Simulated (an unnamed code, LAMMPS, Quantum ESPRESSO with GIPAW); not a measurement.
# What 29Si and 39K NMR sees in a model silicate glass

The model is a silicate glass of 30 atoms, Si5K10O15, relaxed by DFT.

```
Si K O
1.0
     8.61516   -0.22201    0.41456
    -0.22201    7.08033   -0.27541
     0.41456   -0.27541    8.71343
Si K O
5 10 15
Direct
  0.02014 0.06955 0.11932
  0.12659 0.52803 0.58693
  0.89717 0.81220 0.81774
  0.47263 0.43617 0.59157
  0.58809 0.57697 0.92429
  0.81355 0.60801 0.23302
  0.39006 0.78680 0.28714
  0.63364 0.05753 0.05675
  0.86305 0.30407 0.84236
  0.31043 0.32355 0.26477
  0.77552 0.24314 0.47029
  0.04451 0.95817 0.47103
  0.18246 0.65218 0.99056
  0.23986 0.18263 0.81430
  0.52721 0.86966 0.65833
  0.81037 0.94414 0.71595
  0.47727 0.75254 0.96446
  0.99960 0.94170 0.94208
  0.17827 0.99229 0.17693
  0.02957 0.67807 0.71959
  0.04253 0.29091 0.07368
  0.57028 0.40986 0.04173
  0.58188 0.48376 0.74209
  0.30126 0.52948 0.66326
  0.77838 0.66605 0.92289
  0.55191 0.55226 0.44843
  0.14606 0.61647 0.42127
  0.86238 0.01584 0.23148
  0.04726 0.31741 0.59613
  0.45310 0.20789 0.55856
```

Atoms are numbered through the whole cell, in this order.

| atom | surroundings | further | mean bond (Å) | bridge angle (°) |
| --- | --- | --- | --- | --- |
| Si1 | Q1 | next 1 Si | 1.668 | 153 |
| Si2 | Q2 | next 2 Si | 1.657 | 148 |
| Si3 | Q3 | next 3 Si | 1.648 | 151 |
| Si4 | Q2 | next 2 Si | 1.660 | 139 |
| Si5 | Q2 | next 2 Si | 1.658 | 142 |
| K6 | K[6] | - | 3.038 | - |
| K7 | K[4] | - | 2.723 | - |
| K8 | K[6] | - | 2.948 | - |
| K9 | K[8] | - | 2.875 | - |
| K10 | K[6] | - | 2.914 | - |
| K11 | K[6] | - | 2.923 | - |
| K12 | K[6] | - | 2.780 | - |
| K13 | K[6] | - | 2.814 | - |
| K14 | K[5] | - | 2.823 | - |
| K15 | K[6] | - | 2.818 | - |

Q: Estimate the NMR parameters of these atoms (PBE; GIPAW shieldings, PAW field gradients).

Shifts follow from reference lines fitted to measured solids with this functional and these files. 29Si: δ = (307.6 − σ) / 1.246, zero at TMS, fitted to 11 measured sites in Al2Si2O5(OH)4, Al2SiO5, BaSiO3, Li2Si2O5, LiAlSi2O6, Mg3Si4O10(OH)2, Na2Si2O5, SiO2 and SrLi2SiO4 and others, with a scatter of 1.4 ppm (standard error over the points kept). Those crystals were relaxed in atoms and cell by the unnamed code on the PAW set used for this model (soft_1). The σ that goes into the line is σ_iso plus the shape term of a spherical sample, 8.1 ppm here. The silicon line rests on four-coordinate oxides alone.

σ_iso holds no macroscopic shape term. C_Q is for 39K.

| atom | σ_iso (ppm) | span (ppm) | δ_iso (ppm) | C_Q (MHz) | η_Q |
| --- | --- | --- | --- | --- | --- |
| Si1 | 390.9 | 116.0 | -73.3 | - | - |
| Si2 | 404.3 | 155.4 | -84.1 | - | - |
| Si3 | 418.7 | 108.5 | -95.6 | - | - |
| Si4 | 394.6 | 145.2 | -76.4 | - | - |
| Si5 | 400.0 | 153.6 | -80.6 | - | - |
| K6 | 1202.9 | 20.9 | - | 1.43 | 0.28 |
| K7 | 1171.3 | 69.6 | - | 6.29 | 0.56 |
| K8 | 1146.5 | 105.0 | - | 8.19 | 0.30 |
| K9 | 1126.5 | 55.5 | - | -3.24 | 0.67 |
| K10 | 1157.4 | 47.7 | - | -3.77 | 0.89 |
| K11 | 1155.5 | 102.9 | - | 5.26 | 0.43 |
| K12 | 1140.6 | 56.1 | - | 5.77 | 0.44 |
| K13 | 1165.4 | 70.3 | - | 2.50 | 0.87 |
| K14 | 1179.1 | 99.1 | - | -6.40 | 0.19 |
| K15 | 1156.3 | 53.0 | - | 2.93 | 0.49 |

The mean 29Si shift falls with the number of bridging anions, by 7 to 15 ppm per bridge from Q1 to Q3, the order on which Qn assignments rest, though with so few atoms angles weigh in as well. The 39K classes overlap, and bond length explains only part of their spread (correlation with the shift (read from the shieldings) -0.27 over 10 atoms). A cell this small, quenched at 20 K/ps, samples local units but gives no reliable shares of them. Strain and the lack of motion tend to raise the couplings of tetrahedral and modifier sites above measured ones. The response used a single k-point, (¼, ¼, ¼). In tests on three oxide cells of about 25 atoms that left errors of 1 to 3.5 ppm on Si and Al, under 1 ppm on B, Li and H and 5 to 12 ppm on O (r.m.s., against a shifted 2×2×2 mesh); other nuclei were not tested. Spans missed by up to 10 ppm on Si and Al and by tens of ppm on O, so none are given for anions.

Wall times in the study that this comes from, which may hold more runs than are used here (PBE, K2SiO3, 30 atoms), on shared hosts:

| program | run | k-mesh | cutoff | hardware | wall time |
| --- | --- | --- | --- | --- | --- |
| unnamed code | SCF and fields at the nuclei | 2×2×2 | 420 eV | 4 threads of Arm Neoverse V2 | 13 s |

Each time is that of one step. Some steps read the files of earlier runs, which need not all be listed here.

[Logs are printed without paths, hosts, clocks, repeated set-up lines and the standing remarks that a program may print on its own settings, such as how far it seeks lower states.]

[Hosts, paths, dates, database ids (printed as entryN), source tags and the programs' standing remarks are cut or masked in the printed files.]

[Where a shifted k mesh is named, it is that of the shielding runs; field gradients and relaxations by the unnamed code can have run on the unshifted mesh.]

[This study's Quantum ESPRESSO runs used a patched development version (8.0dev).]
